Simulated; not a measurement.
# NbInSe3 (model cell, started as cubic perovskite with Nb in the octahedra): phonon inputs changed

Aim: a phonon run on NbInSe3 (model cell, started as cubic perovskite with Nb in the octahedra) at the usual settings, then tests of other inputs against it.

Method: DFT PBE, scalar-relativistic, plane waves, PAW; PAW set soft_1.

The structure was built from a prototype and need not be the compound's stable phase.

**1. Set-up**

It takes space group Pm-3m (No. 221, cubic). Conventional cell: a = 5.104 Å, b = 5.104 Å, c = 5.104 Å, α = 90.00°, β = 90.00°, γ = 90.00°. Nearest to In lie 12 Se at 3.61 Å. Nearest to Nb lie 6 Se at 2.55 Å. Se has 2 Nb at 2.55 Å nearest. Farther neighbours and most contacts between anions are not listed.

Coordinates:

```cif
data_structure
_symmetry_space_group_name_H-M 'P 1'
_symmetry_Int_Tables_number 1
_cell_length_a 5.1035
_cell_length_b 5.1035
_cell_length_c 5.1035
_cell_angle_alpha 90.000
_cell_angle_beta 90.000
_cell_angle_gamma 90.000
_cell_volume 132.93
loop_
_atom_site_label
_atom_site_type_symbol
_atom_site_fract_x
_atom_site_fract_y
_atom_site_fract_z
_atom_site_occupancy
In1 In 0.00000 0.00000 0.00000 1
Nb2 Nb 0.50000 0.50000 0.50000 1
Se3 Se 0.50000 0.50000 0.00000 1
Se4 Se 0.50000 0.00000 0.50000 1
Se5 Se 0.00000 0.50000 0.50000 1
```

**2. Modes at Γ**

The cell comes from relaxations at this level that are not shown. The zone centre comes first: it holds the modes that light can see, as far as symmetry allows. No field response is asked, since the mesh shows no gap.

Contents of input.yaml:

```yaml
crystal:
  lattice:
    - [5.1035173521, 0.0, 0.0]
    - [0.0, 5.1035173521, 0.0]
    - [0.0, 0.0, 5.1035173521]
  atoms:
    - { symbol: In, position: [0.0, 0.0, 0.0] }
    - { symbol: Nb, position: [0.5, 0.5, 0.5] }
    - { symbol: Se, position: [0.5, 0.5, 0.0] }
    - { symbol: Se, position: [0.5, 0.0, 0.5] }
    - { symbol: Se, position: [0.0, 0.5, 0.5] }
kpoints:
  mp_grid: { grid: [8, 8, 8] }
hamiltonian:
  xc: pbe
  pseudopotentials: { kind: paw, paw: { folder: soft_1 } }
scf:
  occupations: { method: methfessel_paxton, width: 0.2 }
output:
  eigenvalues: true
phonons:
  method: dfpt
```

The run is started by

```console
> dft run input.yaml --threads 4 --pin off --max-ram 16384MiB --backend cpu --events-out ev --progress --plain --runs-dir out
```

Numbers of over 12 decimals in the logs are rounded to 6 here.

What it wrote:

```text
zone centre: on kpoints.mp_grid the ground state, and the responses unless they are solved on pairs of k-points, stand on 125 of the mesh's 512 k-points, reduced under 8 symmetry operations, with k and −k counted as one. Each operation leaves every solved displacement unchanged or reverses it
Engine: dft, aarch64-unknown-linux-gnu
Pseudopotentials: kind: paw
Pseudopotential: In, paw, valence charge 13, recommended cutoff 420 eV (normal), soft_1/In.paw
Pseudopotential: Nb, paw, valence charge 13, recommended cutoff 420 eV (normal), soft_1/Nb.paw
Pseudopotential: Se, paw, valence charge 16, recommended cutoff 420 eV (normal), soft_1/Se.paw
Functional definition: PBE
  parameter kappa = 0.804
  parameter beta = 0.066725
  exchange = pbe_x(kappa = kappa, mu = beta*pi^2/3)
  correlation = pbe_c(beta = beta)
Crystal: 5 atoms, lattice volume = 132.926 Å³
Basis set: ecut = 420 eV, 2553 PW (Γ), exchange–correlation on 72×72×72 points (8 copies of the dense FFT grid, shifted against one another)
Bands: 45, of which v1, the nominal top of the filled ones, is band 37 counted from 1 (36 counted from 0)
Symmetry: 48 space group operations
k-points: 125 of 512 (irreducible under 8 space group operations)
Non-local potential: In, projectors of the file, l = 0: 2, l = 1: 2, l = 2: 2, l = 3: 1
Non-local potential: Nb, projectors of the file, l = 0: 3, l = 1: 2, l = 2: 2, l = 3: 1
Non-local potential: Se, projectors of the file, l = 0: 2, l = 1: 2, l = 2: 3, l = 3: 1
PAW form: soft (Blöchl's): semilocal exchange-correlation on the pseudo side does not see the compensation charge
PAW one-centre angular grid: In, 590 points (default); XC on 64 Gauss nodes
PAW one-centre angular grid: Nb, 590 points (default); XC on 64 Gauss nodes
PAW one-centre angular grid: Se, 590 points (default); XC on 64 Gauss nodes
Initial density: superposition of atomic densities (chi_scale 0.1, normalization cell, long waves kept (reshape's long-wave potential 0.00 eV rms))
Initial wavefunctions: pseudopotential atomic-orbital guess
Functional: x = pbe(κ = 0.804, μ = 0.219515), c = pbe(β = 0.066725)
SCF iter   1: F=—  HF=-26559.910920 eV  |F-HF|=—  |Δ(HF+E_count)|=         —  Δρ=3.38e-2  dr2=1.31e0  ethr=3.10e-3  ⟨swp⟩=6.4  Hψ=19862  notcnv=0
preconditioner: auto → Kerker (q_TF=auto, 2.475 Å⁻¹)  [metal: Δε(μ)=0.018 eV  Ē_g=10.519 eV  σ=0.200 eV  W_gap=0.07  n_scr=32 (ndim 8)  ℏωp=19.3 eV  f_vac=0.005  D(μ)=4.81/eV (n_scr^D=32)]
SCF iter   2: F=—  HF=-26559.564173 eV  |F-HF|=—  |Δ(HF+E_count)|=   3.47e-1  S|Δr|=    0.00e0  Δρ=1.96e-2  dr2=4.26e-1  ethr=1.77e-3  ⟨swp⟩=2.0  Hψ=9621  notcnv=0  defer=180
SCF iter   3: F=—  HF=-26559.414922 eV  |F-HF|=—  |Δ(HF+E_count)|=   1.49e-1  S|Δr|=    0.00e0  Δρ=4.71e-3  dr2=3.48e-2  ethr=5.76e-4  ⟨swp⟩=2.0  Hψ=8503  notcnv=0  defer=180
SCF iter   4: F=—  HF=-26559.410703 eV  |F-HF|=—  |Δ(HF+E_count)|=   4.22e-3  S|Δr|=    0.00e0  Δρ=1.73e-3  dr2=6.67e-3  ethr=4.71e-5  ⟨swp⟩=2.0  Hψ=9970  notcnv=0  defer=180
SCF iter   5: F=—  HF=-26559.410213 eV  |F-HF|=—  |Δ(HF+E_count)|=   4.90e-4  S|Δr|=    0.00e0  Δρ=7.13e-4  dr2=1.16e-3  ethr=9.02e-6  ⟨swp⟩=2.2  Hψ=9132  notcnv=0  defer=180
SCF iter   6: F=—  HF=-26559.410600 eV  |F-HF|=—  |Δ(HF+E_count)|=   3.87e-4  S|Δr|=    0.00e0  Δρ=3.00e-4  dr2=2.86e-4  ethr=1.57e-6  ⟨swp⟩=2.1  Hψ=6788  notcnv=0  defer=180
SCF iter   7: F=—  HF=-26559.410771 eV  |F-HF|=—  |Δ(HF+E_count)|=   1.71e-4  S|Δr|=    0.00e0  Δρ=8.27e-5  dr2=1.92e-5  ethr=3.86e-7  ⟨swp⟩=2.0  Hψ=7719  notcnv=0  defer=180
SCF iter   8: F=—  HF=-26559.410782 eV  |F-HF|=—  |Δ(HF+E_count)|=   1.07e-5  S|Δr|=    0.00e0  Δρ=2.35e-5  dr2=1.59e-6  ethr=2.59e-8  ⟨swp⟩=2.2  Hψ=7843  notcnv=0  defer=180
SCF iter   9: F=—  HF=-26559.410781 eV  |F-HF|=—  |Δ(HF+E_count)|=   7.65e-7  S|Δr|=    0.00e0  Δρ=7.92e-6  dr2=1.58e-7  ethr=2.15e-9  ⟨swp⟩=2.2  Hψ=10275  notcnv=0  defer=186
SCF iter  10: F=—  HF=-26559.410781 eV  |F-HF|=—  |Δ(HF+E_count)|=   2.81e-8  S|Δr|=    0.00e0  Δρ=2.20e-6  dr2=1.38e-8  ethr=2.14e-10  ⟨swp⟩=2.0  Hψ=9969  notcnv=0  defer=186
SCF iter  11: F=—  HF=-26559.410781 eV  |F-HF|=—  |Δ(HF+E_count)|=   4.74e-9  S|Δr|=    0.00e0  Δρ=7.71e-7  dr2=1.42e-9  ethr=1.86e-11  ⟨swp⟩=2.0  Hψ=9960  notcnv=0  defer=186
SCF iter  12: F=—  HF=-26559.410781 eV  |F-HF|=—  |Δ(HF+E_count)|=  8.69e-10  S|Δr|=    0.00e0  Δρ=2.66e-7  dr2=1.49e-10  ethr=1.92e-12  ⟨swp⟩=2.0  Hψ=6610  notcnv=0  defer=186
SCF iter  13: F=-26559.410781 eV  HF=-26559.410781 eV  |F-HF|=7.28e-12  |Δ(HF+E_count)|=  1.24e-10  S|Δr|=    0.00e0  Δρ=6.22e-8  dr2=5.68e-12  ethr=1.00e-12  ⟨swp⟩=9.8  Hψ=30733  notcnv=0
SCF 1 converged in 13 iterations: F = -26559.410781 eV  dr2 = 5.68e-12
  greatest PAW one-centre occupation: 1.000 electrons in one spin orbital (limit 2), on the Se atom at site 3 (counted from 0), in its partial waves of l = 2
DFPT response loops at Γ: preconditioner auto → Kerker (q_TF=auto, 2.475 Å⁻¹) (partly filled bands, converged f_vac=0.025); β = 1.00, the filter's whole step (`scf.mixing.beta` (0.50) is not read by the response loops under this deck's `scf.mixing.preconditioner`; to damp them name `kerker` or `kerker_dos`, under which they read `scf.mixing.beta`, and type it under 1.00, their step now; both keys bind the ground state too); Broyden in place of MSR1
SCF converged after 13 iterations
Stability not checked: this state was not tested for a lower state beside it, because cold or Methfessel-Paxton smearing, or corrected tetrahedra, fill the levels in a way that the test cannot read (fill_not_monotonic; see scf.lower_state_search)
Free energy (F): -26559.410781 eV
Harris-Foulkes:  -26559.410781 eV  (|F-HF|=7.28e-12)
Internal energy: -26559.392487 eV  (E = F + TS)
E sigma→0 (E₀):  -26559.406208 eV
Entropy (-TS):   -0.018294 eV (-3.659 meV/atom)
Fermi energy:    8.182792 eV
Step filling:    the computed levels leave a gap of 0.0027 eV = 0.0 smearing widths at the electron count; against every level under it full and every level over it empty, smearing changes F+E_penalty+E_count by -10.351 meV and its σ→0 estimate by -5.778 meV
--- Per-component energies (eV) ---
  E_band       = -1388.958660
  E_kinetic    = 914.682702
  E_local      = -10500.515310  (includes V_loc(G=0)·N_el)
  E_nonlocal   = -642.994076
  E_hartree    = 5174.305009
  E_xc         = -563.763094
  E_vxc        = -560.144193  (∫ρ·V_xc dr)
  E_paw        = -13674.905741  (= ΣΔE_a)
  E_vpaw       = -948.596643  (= ΣTr[D̂ρ^β])
  E_aug_tail   = -0.001037  (compensation charges beyond the density's cutoff)
  E_ewald      = -7266.200941
  E_smearing   = -0.018294  (= −TS)
  E_closure    = -0.000000  (closes the sum)
  Σ components = -26559.410781   (vs F -26559.410781, Δ=0.00e0)
--- Band table (eV; the first three rows and the last of 125) ---
  k-point 0: bands = [... 33 lower, 7.0287, 7.4426, 7.4426, 7.4426, 7.5367, 7.5367, 7.5367, 9.2094, ... 4 higher]
  k-point 1: bands = [... 33 lower, 6.9571, 7.1076, 7.3820, 7.3820, 7.4473, 8.1460, 8.1460, 9.2126, ... 4 higher]
  k-point 2: bands = [... 33 lower, 6.7964, 7.0921, 7.4263, 7.4263, 7.4586, 8.8753, 8.8753, 9.2191, ... 4 higher]
  k-point 124: bands = [... 33 lower, 4.5712, 8.3982, 8.3982, 8.3982, 9.5002, 9.5002, 9.5002, 13.5451, ... 4 higher]
--- Phonons (Γ-DFPT): 4 representative perturbations + reference, on 125 of 512 k-points (Σ response iterations 12) ---
  k mesh reduced under 8 symmetry operations, with k and −k counted as one. Each operation leaves every solved displacement unchanged or reverses it
  ASR residual: 4.369e-5 → 0.000e0 eV/Å²; symmetrization residual: 5.717e-5 eV/Å²
  ASR residual per site (eV/Å²): 2.65e-5 4.37e-5 3.56e-5 3.56e-5 3.56e-5
  Γ frequencies (cm⁻¹): -32.66 -32.66 -32.66 0.00 0.00 0.00 46.17 46.17 46.17 54.46 54.46 54.46 198.43 198.43 198.43
  non-analytic LO–TO correction: not included (Born effective charges unavailable; polar crystals: no LO–TO splitting at Γ)
```

Wall time 89 s (4 threads of Arm Neoverse V2, shared host); peak memory 2.5 GiB.

Reading the cycles: dr2 is the Hartree energy of the density residual (eV), the measure of convergence; HF is the Harris–Foulkes estimate of the energy, which meets the free energy F at convergence.

Numbers from this step:

```
volume per atom                                         : 26.59 Å³
gap on the k-mesh                                       : 0 eV
sum-rule residual before enforcement                    : 4.37e-5 eV/Å²
point group                                             : m-3m
highest optical mode at the zone centre (no LO-TO term) : 198.4 cm⁻¹
lowest optical zone-centre mode                         : -32.66 cm⁻¹
```

Patterns of degenerate modes are one choice out of their space. Modes at Γ, with each element's share of the kinetic energy (negative means imaginary):

```csv
mode,frequency (cm⁻¹),symmetry,In %,Nb %,Se %
1,-32.7,T1u,69,0,30
2,-32.7,T1u,69,0,30
3,-32.7,T1u,69,0,30
4,0.0,acoustic,26,21,53
5,0.0,acoustic,26,21,53
6,0.0,acoustic,26,21,53
7,46.2,T1u,5,66,29
8,46.2,T1u,5,66,29
9,46.2,T1u,5,66,29
10,54.5,T2u,0,0,100
11,54.5,T2u,0,0,100
12,54.5,T2u,0,0,100
13,198.4,T1u,0,13,87
14,198.4,T1u,0,13,87
15,198.4,T1u,0,13,87
```

Displacements in mode 3 (-32.7 cm⁻¹), the largest set to 1:
```
In1 -0.01 -0.03  1.00
Nb2  0.00  0.00 -0.08
Se3  0.00  0.02 -0.32
Se4  0.00  0.01 -0.52
Se5  0.00  0.02 -0.52
```

Displacements in mode 12 (54.5 cm⁻¹), the largest set to 1:
```
In1  0.00  0.00  0.00
Nb2  0.00  0.00  0.00
Se3 -0.30 -1.00  0.00
Se4  0.30  0.00  0.10
Se5  0.00  1.00 -0.10
```

Before it was imposed, the acoustic sum rule was missed by 4.4e-5 eV/Å². Small misses are needed for a sound result but don't prove that mesh and cutoff are converged. The lowest optical mode is imaginary, 32.7i cm⁻¹, so the energy falls along it.

**3. Phonons on a q mesh**

Stability and thermal properties need the whole zone. Linear response on a 2×2×2 q mesh gives force constants as far as a supercell of that size would.

Edit input.yaml of step 2 so:

```diff
@@ -22 +22,8 @@
   method: dfpt
+  qmesh: [2, 2, 2]
+  temperatures: { t_max: 1000, t_step: 50 }
+  qpath:
+    path:
+      - [[0.0, 0.0, 0.0], [0.0, 0.5, 0.0], [0.5, 0.5, 0.0], [0.0, 0.0, 0.0], [0.5, 0.5, 0.5], [0.0, 0.5, 0.0]]
+      - [[0.5, 0.5, 0.5], [0.5, 0.5, 0.0]]
+    npoints: 10
```

What it wrote:

```text
[...]
Crystal: 5 atoms, lattice volume = 132.926 Å³
Basis set: ecut = 420 eV, 2553 PW (Γ), exchange–correlation on 72×72×72 points (8 copies of the dense FFT grid, shifted against one another)
Bands: 45, of which v1, the nominal top of the filled ones, is band 37 counted from 1 (36 counted from 0)
Symmetry: 48 space group operations
k-points: 35 of 512
[...]
SCF iter   1: F=—  HF=-26559.910924 eV  |F-HF|=—  |Δ(HF+E_count)|=         —  Δρ=3.38e-2  dr2=1.31e0  ethr=3.10e-3  ⟨swp⟩=6.5  Hψ=5560  notcnv=0
[...]
SCF iter  13: F=-26559.410781 eV  HF=-26559.410781 eV  |F-HF|=3.64e-12  |Δ(HF+E_count)|=  1.16e-10  S|Δr|=    0.00e0  Δρ=6.24e-8  dr2=5.70e-12  ethr=1.00e-12  ⟨swp⟩=9.8  Hψ=8680  notcnv=0
SCF 1 converged in 13 iterations: F = -26559.410781 eV  dr2 = 5.70e-12
[...]
iter 1 solved again at ethr=2.06e-7 eV; its pass at ethr=3.10e-3 eV (dr2=1.53e-4 eV) is discarded
SCF iter   1: F=—  HF=-26559.410784 eV  |F-HF|=—  |Δ(HF+E_count)|=         —  Δρ=7.31e-7  dr2=9.00e-10  ethr=2.06e-7  ⟨swp⟩=3.0  Hψ=9309  notcnv=0
eigensolver tolerance schedule: the retry pair's looser diagonalisation over-reported the residual by 169418.90 of it (diagonalisation noise at an unbounded share of the residual, at the tolerance the schedule requests for it); recorded, not acted on — ethr = c·dr2/N_el stays at c = 1.0e-1
[...]
SCF iter   2: F=—  HF=-26559.410781 eV  |F-HF|=—  |Δ(HF+E_count)|=   2.71e-6  S|Δr|=    0.00e0  Δρ=9.28e-7  dr2=1.74e-9  ethr=1.22e-12  ⟨swp⟩=4.0  Hψ=4489  notcnv=0
[...]
SCF iter   5: F=-26559.410781 eV  HF=-26559.410781 eV  |F-HF|=3.64e-12  |Δ(HF+E_count)|=  1.82e-11  S|Δr|=    0.00e0  Δρ=4.01e-8  dr2=2.58e-12  ethr=1.00e-12  ⟨swp⟩=2.5  Hψ=4697  notcnv=0
SCF 2 converged in 5 iterations: F = -26559.410781 eV  dr2 = 2.58e-12
phonons: the bands overlap, so this run is a metal and interpolates without the dipole-dipole term. If the crystal is really an insulator or semiconductor, its LO-TO splitting is missing
NSCF: frozen V_eff on 35 k-points
[...]
DFPT response loops at q = (0, 0, 0) (fractional): preconditioner auto → Kerker (q_TF=auto, 2.475 Å⁻¹) (partly filled bands, converged f_vac=0.025); β = 1.00, the filter's whole step (`scf.mixing.beta` (0.50) is not read by the response loops under this deck's `scf.mixing.preconditioner`; to damp them name `kerker` or `kerker_dos`, under which they read `scf.mixing.beta`, and type it under 1.00, their step now; both keys bind the ground state too); Broyden in place of MSR1
[...]
SCF converged after 13 iterations
[...]
Free energy (F): -26559.410781 eV
[...]
Internal energy: -26559.392487 eV  (E = F + TS)
E sigma→0 (E₀):  -26559.406208 eV
Entropy (-TS):   -0.018294 eV (-3.659 meV/atom)
Fermi energy:    8.182792 eV
[...]
--- Band table (eV; the first three rows and the last of 35) ---
  k-point 0: bands = [... 33 lower, 7.0287, 7.4426, 7.4426, 7.4426, 7.5367, 7.5367, 7.5367, 9.2094, ... 4 higher]
  k-point 1: bands = [... 33 lower, 6.9571, 7.1076, 7.3820, 7.3820, 7.4473, 8.1460, 8.1460, 9.2126, ... 4 higher]
  k-point 2: bands = [... 33 lower, 6.7964, 7.0921, 7.4263, 7.4263, 7.4586, 8.8753, 8.8753, 9.2191, ... 4 higher]
  k-point 34: bands = [... 33 lower, 4.5712, 8.3982, 8.3982, 8.3982, 9.5002, 9.5002, 9.5002, 13.5451, ... 4 higher]
--- Phonons (Γ-DFPT): 4 representative perturbations + reference (Σ response iterations 12) ---
  ASR residual: 4.634e-5 → 0.000e0 eV/Å²; symmetrization residual: 5.974e-5 eV/Å²
  ASR residual per site (eV/Å²): 3.42e-5 4.63e-5 3.21e-5 3.21e-5 3.21e-5
[...]
--- Phonons (arbitrary-q DFPT): 4 irreducible q on the 2×2×2 mesh ---
  q = [0.0000, 0.0000, 0.0000] (star 1, of the zone-centre solve; hermiticity 1.38e-5, symmetrization 9.20e-12): -32.66 -32.66 -32.66 0.00 0.00 0.00 46.17 46.17 46.17 54.46 54.46 54.46 198.43 198.43 198.43
  q = [0.0000, 0.0000, -0.5000] (star 3, 9 solved perturbations in 975 linear systems a pass and spin channel, the states on 125 of 512 k-point pairs; hermiticity 4.81e-6, symmetrization 1.55e-9): -22.69 -22.69 -19.59 -19.59 6.16 41.03 41.03 64.01 78.20 78.20 78.28 173.81 193.03 193.03 231.15
[...]
sum rule: each row above includes the acoustic sum rule's correction from the zone centre's row sums; it moved no ω² by more than (0.37 cm⁻¹)²
  mesh force constants: q→R imaginary residual 5.48e-18; ASR residual 4.634e-5 → 0.000e0 eV/Å²; symmetrization residual 5.329e-15 eV/Å²
  interpolated dispersion: 62 rows × 15 modes
  density of states and harmonic sums: on the 12×12×12 q-mesh, interpolated from the force constants of a 2×2×2 supercell (no non-analytic term)
  largest difference from the sums on the solved wave vectors: F 9.56e-2 eV, S 1.44e-4 and C_V 5.03e-5 eV/K
  zero-point energy: 0.072830 eV/cell   skipped modes (ω ≤ 0): 402, of them read as no rigid motion or as one in doubt: 399 (4.561e0 modes/cell left out, lowest -138.62 cm⁻¹)   left out of the sums: 3.04e-1 of the cell's modes: C_V's classical limit lies that fraction below 3 k_B per atom; for a crystal, a wire or a layer, F and S can be off by more, and a phonons.interpolated_qmesh denser along its periods is the remedy for the sampling
```

Run time: 7.2 min. Hardware: 4 threads; peak memory 2.1 GiB; 28 min of CPU time.

Numbers from this step:

```yaml
sum_rule_residual_before_enforcement: 4.63e-5 eV/Å²
lowest_frequency_on_the_path: -138.6 cm⁻¹
highest_frequency_on_the_path_or_at_a_solved_wavevector: 270.4 cm⁻¹
lowest_mode_on_the_q_mesh_acoustic_modes_at_gamma_apart: -138.6 cm⁻¹
```

Frequencies (cm⁻¹) solved at each irreducible wavevector; negative means imaginary. Frequencies by wavevector, by row:

```
q in reciprocal lattice units  star  mode 1  mode 2  mode 3  mode 4  mode 13  mode 14  mode 15
                        0 0 0     1   -32.7   -32.7   -32.7       0    198.4    198.4    198.4
                     0 0 -0.5     3   -22.7   -22.7   -19.6   -19.6      193      193    231.2
                  0 -0.5 -0.5     3   -61.8   -47.1   -28.3   -28.3    174.8    184.4    251.8
               -0.5 -0.5 -0.5     1  -138.6  -138.6   -61.4   -61.4    173.3    173.3    270.3
```

Symmetry leaves 4 wavevectors to solve. The lowest mode among them, the acoustic zeros apart, lies at q = (-0.5, -0.5, -0.5) and is imaginary, 138.6i cm⁻¹, so the energy falls along it.

(Part 1 of 2 ends here.)

[Logs are printed without paths, hosts, clocks, repeated set-up lines and the standing remarks that a program may print on its own settings, such as how far it seeks lower states.]

[Hosts, paths, dates, database ids (printed as entryN), source tags and the programs' standing remarks are cut or masked in the printed files.]
